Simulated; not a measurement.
## Quasiparticle gap of HfS2/HfS2 (1T multilayer)

Wanted: the fundamental gap of HfS2/HfS2 (1T multilayer) with a many-body correction, and what it costs.

Calculated with an electronic-structure code; PBE, then G0W0 on it, plane waves, PAW.

Most raw output is cut from this account.

## 1. The structure

The cell holds 6 atoms: 2 Hf and 4 S. Cell: a = 3.640 Å, b = 3.640 Å, c = 44.800 Å, α = 90.0°, β = 90.0°, γ = 120.0°. Regions: layer 1 (HfS2), 3 atoms (1 Hf and 2 S); layer 2 (HfS2), 3 atoms (1 Hf and 2 S). Vacuum lies along c.

The start is a generated structure, not a measured one. At the settings of the band run the largest force is still 0.09 eV/Å. Spin-orbit coupling is left out unless a step names it. The Coulomb interaction is cut off across the vacuum.

## 2. Relaxing the structure

A relaxation at this level of theory: leftover forces would pass straight into the levels.

This step: DFT, PBE-D3(BJ), plane waves, PAW; PAW set soft_1.

input.yaml

```yaml
crystal:
  lattice:
    - [3.64, 0.0, 0.0]
    - [-1.82, 3.1523324698, 0.0]
    - [0.0, 0.0, 44.8]
  atoms:
    - { symbol: Hf, position: [0.0, 0.0, 0.4341517857] }
    - { symbol: S, position: [0.3333333333, 0.6666666667, 0.4665178572] }
    - { symbol: S, position: [0.6666666667, 0.3333333333, 0.4017857142] }
    - { symbol: Hf, position: [0.0, 0.0, 0.5658482143] }
    - { symbol: S, position: [0.3333333333, 0.6666666667, 0.5982142858] }
    - { symbol: S, position: [0.6666666667, 0.3333333333, 0.5334821428] }
  periodic: [true, true, false]
kpoints:
  mp_grid: { grid: [6, 6, 1] }
hamiltonian:
  xc: pbe
  dispersion: d3bj
  pseudopotentials: { kind: paw, paw: { folder: soft_1 } }
scf:
  occupations: { method: fermi_dirac, width: 0.02 }
relax:
  f_tol: 0.01
  max_steps: 100
  cell: {}
```

Launch:

```sh
dft run input.yaml --threads 3 --pin off --max-ram 92160MiB --backend cuda --events-out ev --progress --plain --runs-dir out --devices 1 --max-vram 13GiB
```

Elapsed: 16 s, on 1 × NVIDIA H100 80GB HBM3 (shared by 6 runs) with 3 threads of AMD EPYC 7R13 (Zen 3), shared host; peak memory 1 GiB; 28 s of CPU time.

The steps of the relaxation:

```tsv
step	energy less that of the first step (eV)	largest force component (eV/Å)	volume (Å³)
1	0.0000	0.0693	514.06
2	0.0087	0.1487	504.74
3	-0.0030	0.1958	503.75
4	-0.0104	0.0054	507.26
5	-0.0106	0.0009	507.47
6*	-0.0102	0.0008	507.47
```

Relaxation steps marked * repeat the geometry before them on a plane-wave basis chosen anew for their cell, so energy and pressure can jump there. Relaxation step 2 was tried and not accepted.

Forces are held to the 12 operations that the run works with; a distortion that breaks them can't arise in this run.

```tsv
cell as run	before	after	change
a (Å)	3.640	3.617	-0.6 %
b (Å)	3.640	3.617	-0.6 %
```

The atoms that moved most (Å, along periodic axes as changes of fractional coordinates times the final cell, across vacuum about the mean position):

```tsv
atom	dx	dy	dz	length
S6	0.000	0.000	-0.060	0.060
S2	0.000	0.000	0.060	0.060
Hf4	0.000	0.000	-0.058	0.058
Hf1	0.000	0.000	0.058	0.058
S3	0.000	0.000	0.053	0.053
S5	0.000	0.000	-0.053	0.053
```

The relaxed structure:

```cif
data_structure
_symmetry_space_group_name_H-M 'P 1'
_symmetry_Int_Tables_number 1
_cell_length_a 3.6166
_cell_length_b 3.6166
_cell_length_c 44.8000
_cell_angle_alpha 90.000
_cell_angle_beta 90.000
_cell_angle_gamma 120.000
_cell_volume 507.47
loop_
_atom_site_label
_atom_site_type_symbol
_atom_site_fract_x
_atom_site_fract_y
_atom_site_fract_z
_atom_site_occupancy
Hf1 Hf 0.00000 0.00000 0.43545 1
S2 S 0.33333 0.66667 0.46787 1
S3 S 0.66667 0.33333 0.40298 1
Hf4 Hf 0.00000 0.00000 0.56455 1
S5 S 0.33333 0.66667 0.59702 1
S6 S 0.66667 0.33333 0.53213 1
```

## 3. Bands along the symmetry lines

The cheap functional maps the bands first; the places of the edges decide which points the dearer methods must see.

This step: DFT, PBE, plane waves, PAW; PAW set soft_1.

The cell differs from the one that the last finished run ended in (c 44.800 → 40.600 Å).

input.yaml

```yaml
crystal:
  lattice:
    - [3.616616676, 0.0, 0.0]
    - [-1.808308338, 3.1320819172, 0.0]
    - [0.0, 0.0, 40.6]
  atoms:
    - { symbol: Hf, position: [0.0, 0.0, 0.4287755738] }
    - { symbol: S, position: [0.3333333333, 0.6666666667, 0.4645419656] }
    - { symbol: S, position: [0.6666666667, 0.3333333333, 0.3929381299] }
    - { symbol: Hf, position: [0.0, 0.0, 0.5712244262] }
    - { symbol: S, position: [0.3333333333, 0.6666666667, 0.6070618701] }
    - { symbol: S, position: [0.6666666667, 0.3333333333, 0.5354580344] }
  periodic: [true, true, false]
kpoints:
  mp_grid: { grid: [6, 6, 1] }
  band_path:
    path:
      - [0, 0, 0]
      - [0.5, 0, 0]
      - [0.3333333333333, 0.3333333333333, 0]
      - [0, 0, 0]
    npoints: 10
hamiltonian:
  xc: pbe
  pseudopotentials: { kind: paw, paw: { folder: soft_1 } }
scf:
  occupations: { method: fermi_dirac, width: 0.02 }
  n_extra_bands: 6
output:
  eigenvalues: true
  forces: true
  stress: true
  write_density: true
  write_potential: true
  elf: true
  volumetric_format: npy
```

Wall time 6.2 s (1 × NVIDIA H100 80GB HBM3 (shared by 6 runs) with 3 threads); peak memory 1.1 GiB.

Numbers from this step:

```
filled bands                    : 38
gap                             : 1.139 eV
valence top at                  : Γ
conduction bottom at            : M
least direct gap                : 2.001 eV
cell height                     : 40.60 Å
thickness between outer atoms   : 8.693 Å
ionisation potential (top face) : 6.321 eV
electron affinity (top face)    : 5.181 eV
```

The gap is indirect, with the least direct gap 0.86 eV higher.

The electronic bands at the labelled points (eV, zero at the top of the highest nominally filled band):

```tsv
point	band 35	band 36	band 37	band 38	band 39	band 40	band 41	band 42
Γ	-0.09	-0.09	0.00	0.00	2.01	2.01	2.04	2.04
halfway	-1.01	-0.88	-0.77	-0.41	1.59	1.62	3.29	3.33
M	-1.64	-1.17	-1.05	-1.02	1.14	1.21	4.13	4.14
halfway	-2.09	-1.85	-1.54	-1.27	1.96	2.11	3.86	3.89
K	-2.03	-1.83	-1.83	-1.70	2.73	2.84	3.47	3.47
halfway	-1.64	-1.60	-0.71	-0.57	2.28	2.40	2.55	2.73
Γ	-0.09	-0.09	0.00	0.00	2.01	2.01	2.04	2.04
```

ELF in the ca plane at fractional y = 0.000, with atoms of Hf within 0.2 Å of it. It is the smooth field of the valence electrons, not physical close to the nuclei.

Ten even steps from '0' (0.00) to '9' (0.85), each cell a mean:
```
00000000000000000001016999610000000001799951
00000000000000000123323676323310002332367632
00000000000000001367763111367741015776211136
00000000000000013688986313689862027898621368
00000000000000014689987424789972037998732479
00000000000000012578885212588862026887421258
00000000000000001245642343246531013553234324
00000000000000000012114898411110001111589841
00000000000000000000017999710000000001799961
```
Columns run along c (16.0 Å, from fractional 0.21 to 0.61 of the cell), rows up along a (3.6 Å). Atoms in or near the plane, at fractional coordinates: Hf at (0.43, 0.00), Hf at (0.57, 0.00).

Electrostatic potential energy in the ca plane at fractional y = 0.000, with atoms of Hf within 0.2 Å of it. With pseudopotentials it is smooth inside the atoms' cores, unlike the true potential.

Values in eV, 5 rows by 16 columns, each cell a mean:
```
  0   0   0   0   0   0  -1  -8 -33 -30  -5  -1  -1 -13 -35 -24
  0   0   0   0   0   0  -1  -5 -12 -11  -5  -1  -2  -6 -14  -9
  0   0   0   0   0   0  -2  -7  -5  -6  -6  -2  -3  -7  -5  -6
  0   0   0   0   0   0  -1  -5 -18 -15  -4  -1  -2  -7 -21 -12
  0   0   0   0   0   0  -1  -9 -34 -31  -6  -1  -2 -15 -34 -27
```
Columns run along c (16.0 Å, from fractional 0.21 to 0.61 of the cell; values clipped at the 3rd and 97th percentile), rows up along a (3.6 Å). Atoms in or near the plane, at fractional coordinates: Hf at (0.43, 0.00), Hf at (0.57, 0.00).

## 4. The quasiparticle correction

G0W0 replaces the xc potential by the self-energy, built once from these orbitals. Only a window of levels is corrected, while the sums run over the empty bands that the input names. This step takes PAW set soft_1 files.

This step: G0W0 on PBE, plane waves, PAW; PAW set soft_1.

input.yaml, the sections that differ from step 3:

```yaml
kpoints:
  mp_grid: { grid: [6, 6, 1] }
scf:
  occupations: { method: fixed }
  convergence: { dr2_threshold: 1.0e-10 }
gw:
  n_empty_bands: 611
  ecut_chi: 70.0
  qp_bands: [v2, c2]
  qp_kpoints: band_edges
  screening: { model: contour_deformation }
# crystal, hamiltonian: as in step 3
# output: removed
```

Elapsed: 36 s, on 1 × NVIDIA H100 80GB HBM3 (shared by 6 runs) with 3 threads; peak memory 2.4 GiB; 61 s of CPU time.

Numbers from this step:

- bands summed: 649
- plane waves in the screening matrix: 661
- q-points in the mesh: 36
- G0W0 gap on the mesh: 2.094 eV
- k of the valence top: 0, 0, 0
- k of the conduction bottom: 0, -0.5, 0
- starting gap on the mesh: 1.139 eV
- Z at the valence top: 0.7359
- Z at the conduction bottom: 0.7460
- least direct G0W0 gap on the computed points: 3.081 eV

The gap on the mesh goes from 1.14 eV to 2.09 eV, a correction of +0.95 eV. Between the two edge states, bare exchange in place of the xc potential would open the gap by 6.56 eV, and correlation takes back 5.60 eV.

Limits: finite bands, cutoff and mesh; coarse mesh for a sheet; no spin-orbit coupling. v1 is the top filled band, c1 the lowest empty one. Levels before and after the correction, in eV, zero at the valence-band top of each column:

```tsv
	conduction bottom	valence top
Kohn-Sham	1.14	0.00
G0W0	2.09	0.00
```

```tsv
	level	occupation	energy (eV)
Kohn-Sham	Γ v2-v1	2	0.000
Kohn-Sham	Γ c1-c2	0	2.010
Kohn-Sham	(0 -0.5 0) v2	2	-1.049
Kohn-Sham	(0 -0.5 0) v1	2	-1.016
Kohn-Sham	(0 -0.5 0) c1	0	1.139
Kohn-Sham	(0 -0.5 0) c2	0	1.213
G0W0	Γ v2-v1	2	0.000
G0W0	Γ c1-c2	0	3.091
G0W0	(0 -0.5 0) v2	2	-1.136
G0W0	(0 -0.5 0) v1	2	-1.119
G0W0	(0 -0.5 0) c1	0	2.094
G0W0	(0 -0.5 0) c2	0	2.177
```

How the two edges are built up, in eV (the quasiparticle level is the starting level plus Σx plus Σc less Vxc):

```tsv
run	edge	start	Σx	Σc	Vxc	Z	QP
G0W0	valence top	-6.32	-18.66	1.86	-16.38	0.74	-6.73
G0W0	conduction bottom	-5.18	-10.22	-3.74	-14.51	0.75	-4.63
```

## 5. What spin-orbit coupling does to the gap

Spin-orbit coupling can split or shift the edges; a non-collinear run measures by how much.

This step: DFT, PBE with spin-orbit coupling, plane waves, PAW; PAW set soft_1.

Changes to input.yaml since step 4:

```diff
@@ -15,13 +15,25 @@
   mp_grid: { grid: [6, 6, 1] }
+  band_path:
+    path:
+      - [0.0, 0.0, 0.0]
+      - [0.5, 0.0, 0.0]
+      - [0.3333333333, 0.3333333333, 0.0]
+      - [0.25, 0.0, 0.0]
+    npoints: 1
 hamiltonian:
   xc: pbe
-  pseudopotentials: { kind: paw, paw: { folder: soft_1 } }
+  pseudopotentials: { kind: paw_fr, paw: { folder: soft_1 } }
 scf:
-  occupations: { method: fixed }
-  convergence: { dr2_threshold: 1.0e-10 }
-gw:
-  n_empty_bands: 611
-  ecut_chi: 70.0
-  qp_bands: [v2, c2]
-  qp_kpoints: band_edges
-  screening: { model: contour_deformation }
+  occupations: { method: fermi_dirac, width: 0.02 }
+  n_extra_bands: 12
+magnetization:
+  noncollinear: true
+  spin_orbit: true
+output:
+  eigenvalues: true
+  forces: true
+  stress: true
+  write_density: true
+  write_potential: true
+  elf: true
+  volumetric_format: npy
```

Wall time 12 s (1 × NVIDIA H100 80GB HBM3 (shared by 6 runs) with 3 threads); peak memory 1.4 GiB; 13 s of CPU time.

Numbers from this step:

```
gap                             : 1.077 eV
valence top at                  : Γ
conduction bottom at            : M
least direct gap                : 1.927 eV
cell height                     : 40.60 Å
thickness between outer atoms   : 8.693 Å
ionisation potential (top face) : 6.252 eV
electron affinity (top face)    : 5.175 eV
```

The gap stands −0.06 eV against PBE.

With spin-orbit coupling the PBE gap goes from 1.139 eV to 1.077 eV, a change of −0.063 eV, read at the same corners and edge points and on the mesh. Added to the G0W0 gap, 2.094 eV, it gives 2.031 eV.

## 6. What came out

| Quantity | Value |
| --- | --- |
| PBE gap | 1.14 eV, indirect |
| G0W0 gap on the mesh | 2.09 eV, from k = Γ to k = (0.000, -0.500, 0.000) |
| with the spin-orbit change | 2.03 eV |
| GW settings | 6×6×1 mesh, 611 empty bands, screening to 70 eV, PAW set soft_1 files |
| known limits | not at the basis limit; coarse mesh for a sheet |

In words: The correction moves the gap on the mesh from 1.14 eV to 2.09 eV (+0.95 eV): the valence edge shifts by −0.41 eV and the conduction edge by +0.55 eV on the run's own scale; in a sheet such absolute shifts are far from their band limit. Z is 0.74 and 0.75 at the edges, as usual for well-defined quasiparticles. The GW step took 36 s, about 5.7 times the 6.2 s of the PBE step. The run is at finite bands, cutoff and mesh; with a second rung (282 bands and 38 eV gave 2.02 eV, 649 bands and 70 eV 2.09 eV), a line in one over the bands estimates the limit at 2.15 eV on this mesh. The mesh in the plane is coarse for a sheet; gap and any exciton binding can still move on denser ones.

[Paths, hosts, dates, memory and timing lines, banners, echoed tables and standing remarks are left out of the program output.]

[Logs are printed without paths, hosts, clocks, repeated set-up lines and the standing remarks that a program may print on its own settings, such as how far it seeks lower states.]

[Runs of the session that timed out or met a known fault of the program may be left out.]

[Cells called generated may have been cut or substituted from an entry of the Crystallography Open Database or the Materials Project.]

[Hosts, paths, dates, database ids (printed as entryN), source tags and the programs' standing remarks are cut or masked in the printed files.]
